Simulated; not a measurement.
## 1T-PtSSe bilayer (AA) in a perpendicular field

Wanted: the out-of-plane response of the 1T-PtSSe bilayer (AA). A positive field points along +c.

Method: plane-wave DFT, PBE-D3(BJ), built-in PAW.

## (1) The structure

The cell holds 6 atoms: 2 Se, 2 Pt and 2 S. Cell: a = 3.660 Å, b = 3.660 Å, c = 45.595 Å, α = 90.0°, β = 90.0°, γ = 120.0°. Regions: layer 1: 1T-PtSSe, 3 atoms (1 Se, 1 Pt and 1 S); layer 2: 1T-PtSSe, 3 atoms (1 Se, 1 Pt and 1 S). Vacuum lies along c.

## (2) Relaxing the slab

The starting cell is a guess, so the in-plane lattice and the atoms are relaxed first, with the slab cut off from its images along the normal.

input.yaml

```yaml
crystal:
  lattice:
    - [3.66, 0.0, 0.0]
    - [-1.83, 3.1696529779, 0.0]
    - [0.0, 0.0, 45.5948152947]
  atoms:
    - { symbol: Se, position: [0.6666666667, 0.3333333333, 0.4200038947] }
    - { symbol: Pt, position: [0.0, 0.0, 0.4469363529] }
    - { symbol: S, position: [0.3333333333, 0.6666666667, 0.4665532147] }
    - { symbol: Se, position: [0.6666666667, 0.3333333333, 0.5334467853] }
    - { symbol: Pt, position: [0.0, 0.0, 0.5603792435] }
    - { symbol: S, position: [0.3333333333, 0.6666666667, 0.5799961053] }
  periodic: [true, true, false]
kpoints:
  mp_grid: { grid: [12, 12, 1] }
hamiltonian:
  xc: pbe
  dispersion: d3bj
scf:
  occupations: { method: fermi_dirac, width: 0.05 }
  convergence: { dr2_threshold: 1.0e-09 }
relax:
  f_tol: 0.004
  max_steps: 90
  cell: {}
output:
  write_potential: true
  write_density: true
  volumetric_format: npy
```

Started as:

```sh
> dft run input.yaml --threads 4 --pin off --max-ram 8192MiB --backend cpu --events-out ev --progress --plain --runs-dir out
```

Numbers of over 12 decimals in the logs are rounded to 6 here.

The log of the run:

```text
Warning: relax.cell: scf.convergence.dr2_threshold = 1e-9 eV is looser than the 2.00594672303e-10 eV advised for a relaxation that steers and ends on the stress (1e-10 eV for each atom of the cell: 6, times the square of relax.cell.stress_2d_tol = 0.05 N/m over 17.3 Å (the atoms' height at the walk's start and 5 Å past either face), 2.891e-2 GPa, over a crystal's default 0.05). What an SCF threshold leaves in a stress goes as its square root, and in the free energy as the threshold itself, and one threshold admits the most on a small cell: [figures from the program's tests cut] Set scf.convergence.dr2_threshold to 2.00594672303e-10 eV or tighter. [rest of the remark cut]
Engine: dft, x86_64-unknown-linux-gnu
Pseudopotentials: kind: paw
Pseudopotential: Se, paw, valence charge 16, recommended cutoff 420 eV (normal), Se.paw
Pseudopotential: Pt, paw, valence charge 18, recommended cutoff 420 eV (normal), Pt.paw
Pseudopotential: S, paw, valence charge 6, recommended cutoff 420 eV (normal), S.paw
Functional definition: PBE
  parameter kappa = 0.804
  parameter beta = 0.066725
  exchange = pbe_x(kappa = kappa, mu = beta*pi^2/3)
  correlation = pbe_c(beta = beta)
Crystal: 6 atoms, lattice volume = 528.942 Å³
Basis set: ecut = 420 eV, 10257 PW (Γ), exchange–correlation on 50×50×640 points (8 copies of the dense FFT grid, shifted against one another)
Bands: 48, of which v1, the nominal top of the filled ones, is band 40 counted from 1 (39 counted from 0)
Symmetry: 6 space group operations
Space group: P3m1 (ITA 156), of the structure as read, at distance tolerance 8.1e-5 Å
k-points: 19 of 144 (time reversal used)
Non-local potential: Se, projectors of the file, l = 0: 2, l = 1: 2, l = 2: 3, l = 3: 1
Non-local potential: Pt, projectors of the file, l = 0: 3, l = 1: 2, l = 2: 2, l = 3: 1
Non-local potential: S, projectors of the file, l = 0: 2, l = 1: 2, l = 2: 2
PAW form: soft (Blöchl's): semilocal exchange-correlation on the pseudo side does not see the compensation charge
PAW one-centre angular grid: Se, 590 points (default); XC on 64 Gauss nodes
PAW one-centre angular grid: Pt, 590 points (default); XC on 64 Gauss nodes
PAW one-centre angular grid: S, 110 points (default); XC on 64 Gauss nodes
Initial density: superposition of atomic densities (neutral atoms: chi_scale 0, normalization atom), corrected by the library's trained network
Initial wavefunctions: pseudopotential atomic-orbital guess
Functional: x = pbe(κ = 0.804, μ = 0.219515), c = pbe(β = 0.066725)
SCF iter   1: F=—  HF=-37791.367438 eV  |F-HF|=—  |Δ(HF+E_count)|=         —  Δρ=2.41e-3  dr2=1.57e-1  ethr=1.77e-3  ⟨swp⟩=17.5  Hψ=6357  notcnv=0
preconditioner: auto → Resta (q_TF=auto, 1.991 Å⁻¹)  ε∞=2.2  [insulator: Δε(μ)=0.817 eV  Ē_g=9.759 eV  σ=0.050 eV  W_gap=1.00  n_scr=46 (ndim 8)  ℏωp=10.7 eV  f_vac=0.763  D(μ)=0.00/eV (n_scr^D=0)  ε∞_Penn≈2.2  vacuum switching on, ρ_ref=6.9e-3 e/Å³]
SCF iter   2: F=—  HF=-37791.387204 eV  |F-HF|=—  |Δ(HF+E_count)|=   1.98e-2  Δρ=2.70e-3  dr2=7.36e-1  ethr=1.96e-4  ⟨swp⟩=5.3  Hψ=2216  notcnv=0  defer=32  recentre
preconditioner: auto → LDOS  [insulator: Δε(μ)=0.152 eV  Ē_g=9.623 eV  σ=0.050 eV  W_gap=0.60  n_scr=46 (ndim 8)  ℏωp=10.7 eV  f_vac=0.763  D(μ)=0.73/eV (n_scr^D=6)  ε∞_Penn≈2.2  β→1.0]
SCF iter   3: F=—  HF=-37791.357459 eV  |F-HF|=—  |Δ(HF+E_count)|=   2.97e-2  Δρ=1.59e-3  dr2=7.00e-2  ethr=1.96e-4  ⟨swp⟩=5.0  Hψ=1808  notcnv=0  defer=32
SCF iter   4: F=—  HF=-37791.351156 eV  |F-HF|=—  |Δ(HF+E_count)|=   6.30e-3  Δρ=6.09e-4  dr2=1.36e-2  ethr=8.75e-5  ⟨swp⟩=3.0  Hψ=1437  notcnv=0  defer=33
SCF iter   5: F=—  HF=-37791.350025 eV  |F-HF|=—  |Δ(HF+E_count)|=   1.13e-3  Δρ=2.79e-4  dr2=1.24e-3  ethr=1.70e-5  ⟨swp⟩=2.8  Hψ=1471  notcnv=0  defer=33
SCF iter   6: F=—  HF=-37791.350088 eV  |F-HF|=—  |Δ(HF+E_count)|=   6.33e-5  Δρ=1.21e-4  dr2=1.74e-4  ethr=1.56e-6  ⟨swp⟩=3.1  Hψ=1648  notcnv=0  defer=33
SCF iter   7: F=—  HF=-37791.350084 eV  |F-HF|=—  |Δ(HF+E_count)|=   4.09e-6  Δρ=4.40e-5  dr2=2.29e-5  ethr=2.17e-7  ⟨swp⟩=3.0  Hψ=1716  notcnv=0  defer=33
SCF iter   8: F=—  HF=-37791.350042 eV  |F-HF|=—  |Δ(HF+E_count)|=   4.18e-5  Δρ=1.74e-5  dr2=2.04e-6  ethr=2.86e-8  ⟨swp⟩=3.1  Hψ=1636  notcnv=0  defer=33
SCF iter   9: F=—  HF=-37791.350175 eV  |F-HF|=—  |Δ(HF+E_count)|=   1.33e-4  Δρ=5.08e-6  dr2=3.82e-7  ethr=2.55e-9  ⟨swp⟩=3.1  Hψ=1795  notcnv=0  defer=33
SCF iter  10: F=—  HF=-37791.350175 eV  |F-HF|=—  |Δ(HF+E_count)|=   1.47e-8  Δρ=2.14e-6  dr2=4.15e-8  ethr=4.77e-10  ⟨swp⟩=3.0  Hψ=1628  notcnv=0  defer=33
SCF iter  11: F=—  HF=-37791.350175 eV  |F-HF|=—  |Δ(HF+E_count)|=   6.98e-9  Δρ=6.21e-7  dr2=2.90e-9  ethr=5.18e-11  ⟨swp⟩=3.0  Hψ=1754  notcnv=0  defer=33
SCF iter  12: F=-37791.350175 eV  HF=-37791.350175 eV  |F-HF|=1.81e-9  |Δ(HF+E_count)|=   5.25e-9  Δρ=2.04e-7  dr2=5.98e-10  ethr=1.25e-12  ⟨swp⟩=12.1  Hψ=7284  notcnv=0
SCF 1 converged in 12 iterations: F = -37791.350175 eV  dr2 = 5.98e-10
  greatest PAW one-centre occupation: 1.000 electrons in one spin orbital (limit 2), on the Pt atom at site 4 (counted from 0), in its partial waves of l = 0
relax step   1: F+E_penalty+E_count = -37791.35017510 eV  Δ(F+E_penalty+E_count) = +0.000e0 eV  max|allowed force component| = 3.574e0 eV/Å  Δτ_max = 0.0000 Å  P = +15.719 N/m  Ω = 528.942 Å³  fix = [c, alpha, beta]  reactions: c +0.000 N/m  (12 SCF iters, accepted)
Crystal: 6 atoms, lattice volume = 533.542 Å³
Basis set: ecut = 420 eV, 10425 PW (Γ), exchange–correlation on 50×50×640 points (8 copies of the dense FFT grid, shifted against one another)
Initial density: handed on by an earlier stage of this run
Initial wavefunctions: those handed on with the density
iter 1 solved again at ethr=2.48e-4 eV; its pass at ethr=3.10e-3 eV (dr2=1.98e-1 eV) is discarded
SCF iter   1: F=—  HF=-37792.566891 eV  |F-HF|=—  |Δ(HF+E_count)|=         —  Δρ=7.69e-3  dr2=2.02e-1  ethr=2.48e-4  ⟨swp⟩=3.3  Hψ=5944  notcnv=0
preconditioner: auto → Resta (q_TF=auto, 1.989 Å⁻¹)  ε∞=2.4  [insulator: Δε(μ)=0.512 eV  Ē_g=9.123 eV  σ=0.050 eV  W_gap=0.99  n_scr=46 (ndim 8)  ℏωp=10.7 eV  f_vac=0.756  D(μ)=0.02/eV (n_scr^D=0)  ε∞_Penn≈2.4  vacuum switching on, ρ_ref=6.0e-3 e/Å³]
SCF iter   2: F=—  HF=-37792.565354 eV  |F-HF|=—  |Δ(HF+E_count)|=   1.54e-3  Δρ=4.57e-3  dr2=4.28e-1  ethr=2.48e-4  ⟨swp⟩=4.6  Hψ=2132  notcnv=0  defer=18
SCF iter   3: F=—  HF=-37792.549113 eV  |F-HF|=—  |Δ(HF+E_count)|=   1.62e-2  Δρ=3.41e-3  dr2=2.43e-1  ethr=2.48e-4  ⟨swp⟩=4.4  Hψ=1732  notcnv=0  defer=29
[...]
SCF iter  10: F=—  HF=-37792.616716 eV  |F-HF|=—  |Δ(HF+E_count)|=   7.06e-6  Δρ=8.90e-6  dr2=4.93e-7  ethr=2.91e-8  ⟨swp⟩=2.9  Hψ=1510  notcnv=0  defer=30
SCF iter  11: F=—  HF=-37792.616847 eV  |F-HF|=—  |Δ(HF+E_count)|=   1.31e-4  Δρ=3.39e-6  dr2=1.19e-7  ethr=6.16e-10  ⟨swp⟩=3.1  Hψ=2074  notcnv=0  defer=30
SCF iter  12: F=—  HF=-37792.616847 eV  |F-HF|=—  |Δ(HF+E_count)|=   2.38e-8  Δρ=2.01e-6  dr2=7.91e-8  ethr=1.49e-10  ⟨swp⟩=3.7  Hψ=1904  notcnv=0  defer=31
SCF iter  13: F=—  HF=-37792.616847 eV  |F-HF|=—  |Δ(HF+E_count)|=   1.46e-8  Δρ=1.22e-6  dr2=3.50e-8  ethr=9.89e-11  ⟨swp⟩=2.6  Hψ=1229  notcnv=0  defer=31
SCF iter  14: F=—  HF=-37792.616847 eV  |F-HF|=—  |Δ(HF+E_count)|=   2.62e-9  Δρ=5.75e-7  dr2=5.40e-9  ethr=4.37e-11  ⟨swp⟩=1.7  Hψ=1061  notcnv=0  defer=31
SCF iter  15: F=—  HF=-37792.616847 eV  |F-HF|=—  |Δ(HF+E_count)|=   1.72e-9  Δρ=2.54e-7  dr2=2.44e-9  ethr=6.75e-12  ⟨swp⟩=2.5  Hψ=1314  notcnv=0  defer=31
SCF iter  16: F=-37792.616847 eV  HF=-37792.616847 eV  |F-HF|=3.86e-10  |Δ(HF+E_count)|=  5.89e-10  Δρ=8.10e-8  dr2=2.94e-11  ethr=1.25e-12  ⟨swp⟩=9.1  Hψ=6329  notcnv=0
SCF 3 converged in 16 iterations: F = -37792.616847 eV  dr2 = 2.94e-11
relax step   3: F+E_penalty+E_count = -37792.61684680 eV  Δ(F+E_penalty+E_count) = -8.173e-2 eV  max|allowed force component| = 2.100e-1 eV/Å  Δτ_max = 0.1914 Å  P = +0.326 N/m  Ω = 521.186 Å³  energy of the carried Pulay correction = +4.068e-4 eV  fix = [c, alpha, beta]  reactions: c +0.000 N/m  (16 SCF iters, accepted)
[...]
relax step   4: F+E_penalty+E_count = -37792.62056619 eV  Δ(F+E_penalty+E_count) = -3.719e-3 eV  max|allowed force component| = 8.210e-2 eV/Å  Δτ_max = 0.0215 Å  P = +0.074 N/m  Ω = 524.181 Å³  energy of the carried Pulay correction = +2.490e-4 eV  fix = [c, alpha, beta]  reactions: c +0.000 N/m  (10 SCF iters, accepted)
[...]
relax step   5: F+E_penalty+E_count = -37792.62089706 eV  Δ(F+E_penalty+E_count) = -3.309e-4 eV  max|allowed force component| = 3.203e-3 eV/Å  Δτ_max = 0.0103 Å  P = +0.003 N/m  Ω = 524.979 Å³  energy of the carried Pulay correction = +2.071e-4 eV  fix = [c, alpha, beta]  reactions: c +0.000 N/m  (10 SCF iters, accepted)
[...]
relax step   6: F+E_penalty+E_count = -37792.62091305 eV  Δ(F+E_penalty+E_count) = -1.599e-5 eV  max|allowed force component| = 2.194e-3 eV/Å  Δτ_max = 0.0062 Å  P = +0.013 N/m  Ω = 525.079 Å³  energy of the carried Pulay correction = +2.018e-4 eV  fix = [c, alpha, beta]  reactions: c +0.000 N/m  (9 SCF iters, accepted)
Initial wavefunctions: pseudopotential atomic-orbital guess (no wavefunctions were taken with the density)
iter 1 solved again at ethr=1.00e-7 eV; its pass at ethr=3.10e-3 eV (dr2=8.03e-5 eV) is discarded
SCF iter   1: F=—  HF=-37792.620536 eV  |F-HF|=—  |Δ(HF+E_count)|=         —  Δρ=6.69e-6  dr2=4.05e-8  ethr=1.00e-7  ⟨swp⟩=6.3  Hψ=10431  notcnv=0
preconditioner: auto → LDOS  [insulator: Δε(μ)=0.386 eV  Ē_g=9.137 eV  σ=0.050 eV  W_gap=0.96  n_scr=34 (ndim 8)  ℏωp=10.7 eV  f_vac=0.761  D(μ)=0.08/eV (n_scr^D=2)  ε∞_Penn≈2.4  β→1.0]
SCF iter   2: F=—  HF=-37792.620742 eV  |F-HF|=—  |Δ(HF+E_count)|=   2.06e-4  Δρ=1.64e-6  dr2=1.48e-8  ethr=5.06e-11  ⟨swp⟩=4.7  Hψ=2997  notcnv=0
SCF iter   3: F=—  HF=-37792.620742 eV  |F-HF|=—  |Δ(HF+E_count)|=   3.15e-9  Δρ=7.09e-7  dr2=9.71e-9  ethr=1.85e-11  ⟨swp⟩=3.1  Hψ=1947  notcnv=0
SCF iter   4: F=—  HF=-37792.620742 eV  |F-HF|=—  |Δ(HF+E_count)|=  6.40e-10  Δρ=3.01e-7  dr2=1.95e-9  ethr=1.21e-11  ⟨swp⟩=2.6  Hψ=1347  notcnv=0
SCF iter   5: F=-37792.620742 eV  HF=-37792.620742 eV  |F-HF|=5.24e-10  |Δ(HF+E_count)|=  3.86e-10  Δρ=1.54e-7  dr2=1.72e-10  ethr=1.25e-12  ⟨swp⟩=18.3  Hψ=7334  notcnv=0
SCF 7 converged in 5 iterations: F = -37792.620742 eV  dr2 = 1.72e-10
relax step   7: F+E_penalty+E_count = -37792.62074174 eV  Δ(F+E_penalty+E_count) = +1.713e-4 eV  max|allowed force component| = 2.162e-3 eV/Å  Δτ_max = 0.0000 Å  P = +0.007 N/m  Ω = 525.079 Å³  fix = [c, alpha, beta]  reactions: c +0.000 N/m  stress off target by 7.07e-3 N/m on what of the cell is left free  SCF on the basis re-selected at this cell (its energy is not comparable with the rows above)  (5 SCF iters)
basis re-selected at this cell: Δ(F+E_penalty+E_count) = +1.713e-4 eV, ΔP = -0.006 N/m vs the last step (what re-selecting the basis moved, of the pressure what is left beyond the Pulay correction that the steps carried, after the strain that the cell walked since its last selection, with what the two solves' SCF thresholds leave and, on support functions, any second-order correction that the steps lacked; it is no m [...]
WARN: The output density's exchange-correlation potential varies sharply where the density is thin. Do not read a vacuum level from v_tot or v_xc, or from such a field of the output density. On a cell that repeats whose density bears no net charge and no dipole along the vacuum's axis use v_es (v_loc + v_h of the components); under efield.dipole_correction with no amplitude use v_es + v_field, which holds any externa [...]
SCF converged after 5 iterations
Free energy (F): -37792.620742 eV
Harris-Foulkes:  -37792.620742 eV  (|F-HF|=5.24e-10)
Internal energy: -37792.619616 eV  (E = F + TS)
E sigma→0 (E₀):  -37792.620179 eV
Entropy (-TS):   -0.001125 eV (-0.188 meV/atom)
Fermi energy:    -4.966450 eV
--- Per-component energies (eV) ---
  E_band       = -2667.367936
  E_kinetic    = 1723.932887
  E_local      = -430973.094287  (includes V_loc(G=0)·N_el)
  E_nonlocal   = -735.385254
  E_hartree    = 214222.381027
  E_xc         = -926.156847
  E_vxc        = -976.942433  (∫ρ·V_xc dr)
  E_paw        = -23931.576190  (= ΣΔE_a)
  E_vpaw       = -150.639548  (= ΣTr[D̂ρ^β])
  E_aug_tail   = -0.000778  (compensation charges beyond the density's cutoff)
  E_ewald      = 202829.507696
  E_disp       = -2.227870  (pairwise vdW)
  E_smearing   = -0.001125  (= −TS)
  E_closure    = 0.000000  (closes the sum)
  Σ components = -37792.620742   (vs F -37792.620742, Δ=0.00e0)
--- Forces (eV/Å), atoms counted from 1 ---
  atom   1  Se     0.00000000     0.00000000    -0.00094207
  atom   2  Pt    -0.00000000    -0.00000000     0.00037748
  atom   3  S     -0.00000000    -0.00000000    -0.00141953
  atom   4  Se     0.00000000     0.00000000     0.00216225
  atom   5  Pt     0.00000000     0.00000000     0.00049616
  atom   6  S     -0.00000000    -0.00000000    -0.00067071
  max |Σ_I F_I| component: 3.58e-6 eV/Å
--- 2D stress c σ (N/m, compression-positive) ---
        0.007072      -0.000000      -0.000000
       -0.000000       0.007072      -0.000000
       -0.000000      -0.000000       0.000000
  P = ½ c Tr σ = 0.0071 N/m
--- Band table (eV; the first three rows and the last of 19) ---
  k-point 0: bands = [... 36 lower, -6.5226, -6.0359, -6.0359, -5.4026, -3.3573, -3.3573, -2.7025, -2.7025, ... 4 higher]
  k-point 1: bands = [... 36 lower, -6.4994, -6.0119, -5.9614, -5.1769, -3.7639, -3.4857, -3.1437, -2.7940, ... 4 higher]
  k-point 2: bands = [... 36 lower, -6.5294, -6.0287, -5.9228, -5.4190, -4.2066, -3.7533, -3.7160, -2.9732, ... 4 higher]
  k-point 18: bands = [... 36 lower, -7.3308, -7.1859, -6.8543, -6.5172, -4.7909, -4.2587, -3.5556, -3.2202, ... 4 higher]
  the weakly bound empty levels are not read free of the cell's end (no_gap_told)
--- Relaxed structure (6 steps of the walk, 6 accepted, 1 SCFs on fresh bases) ---
  F+E_penalty+E_count = -37792.62074174 eV   max|allowed force component| = 2.162e-3 eV/Å   (the final SCF, on the basis selected at the relaxed cell)
  cell:  # Å, volume = 525.0793 Å³
    - [3.646611, 0, 0]
    - [-1.823305, 3.158058, 0]
    - [0, 0, 45.5948152947]
  atoms:
    - { symbol: Se, position: [0.666667, 0.333333, 0.419574] }
    - { symbol: Pt, position: [0, 0, 0.449210] }
    - { symbol: S, position: [0.333333, 0.666667, 0.475292] }
    - { symbol: Se, position: [0.666667, 0.333333, 0.526306] }
    - { symbol: Pt, position: [0, 0, 0.555131] }
    - { symbol: S, position: [0.333333, 0.666667, 0.581803] }
```

The job ended after 4 min (4 threads of Intel Xeon at 2.50GHz (Skylake/Cascade Lake), shared host; peak memory 1.1 GiB; 14 min of CPU time).

The steps of the relaxation:

```tsv
step	energy less that of the first step (eV)	largest force component (eV/Å)	volume (Å³)
1	0.0000	3.5743	528.94
2	-1.1849	0.6950	533.54
3	-1.2667	0.2100	521.19
4	-1.2704	0.0821	524.18
5	-1.2707	0.0032	524.98
6	-1.2707	0.0022	525.08
7*	-1.2706	0.0022	525.08
```

Relaxation steps marked * repeat the geometry before them on a plane-wave basis chosen anew for their cell, so energy and pressure can jump there.

Forces are held to the 6 operations that the run works with; a distortion that breaks them can't arise in this run.

```tsv
cell as run	before	after	change
a (Å)	3.660	3.647	-0.4 %
b (Å)	3.660	3.647	-0.4 %
```

The atoms that moved most (Å, along periodic axes as changes of fractional coordinates times the final cell, across vacuum about the mean position):

```tsv
atom	dx	dy	dz	length
S3	0.000	0.000	0.398	0.398
Se4	0.000	0.000	-0.326	0.326
Pt5	0.000	0.000	-0.239	0.239
Pt2	0.000	0.000	0.104	0.104
S6	0.000	0.000	0.082	0.082
Se1	0.000	0.000	-0.020	0.020
```

The relaxed structure:

```xyz
6
Lattice="3.6466 0.0000 0.0000 -1.8233 3.1581 0.0000 0.0000 0.0000 45.5948" Properties=species:S:1:pos:R:3
Se    1.8233    1.0527   19.1304
Pt    0.0000    0.0000   20.4817
S     0.0000    2.1054   21.6708
Se    1.8233    1.0527   23.9968
Pt    0.0000    0.0000   25.3111
S     0.0000    2.1054   26.5272
```

This step gave:

* energy at zero smearing: -37792.6202 eV

The lattice constant a goes from 3.660 to 3.647 Å.

(Part 1 of 2 ends here.)

[Logs are printed without paths, hosts, clocks, repeated set-up lines and the standing remarks that a program may print on its own settings, such as how far it seeks lower states.]

[Hosts, paths, dates, database ids (printed as entryN), source tags and the programs' standing remarks are cut or masked in the printed files.]

[Maps of the electrostatic potential energy from the program leave out the sawtooth potential of an applied field or a dipole correction, so their vacuum need not be flat; planar profiles and work functions include it.]
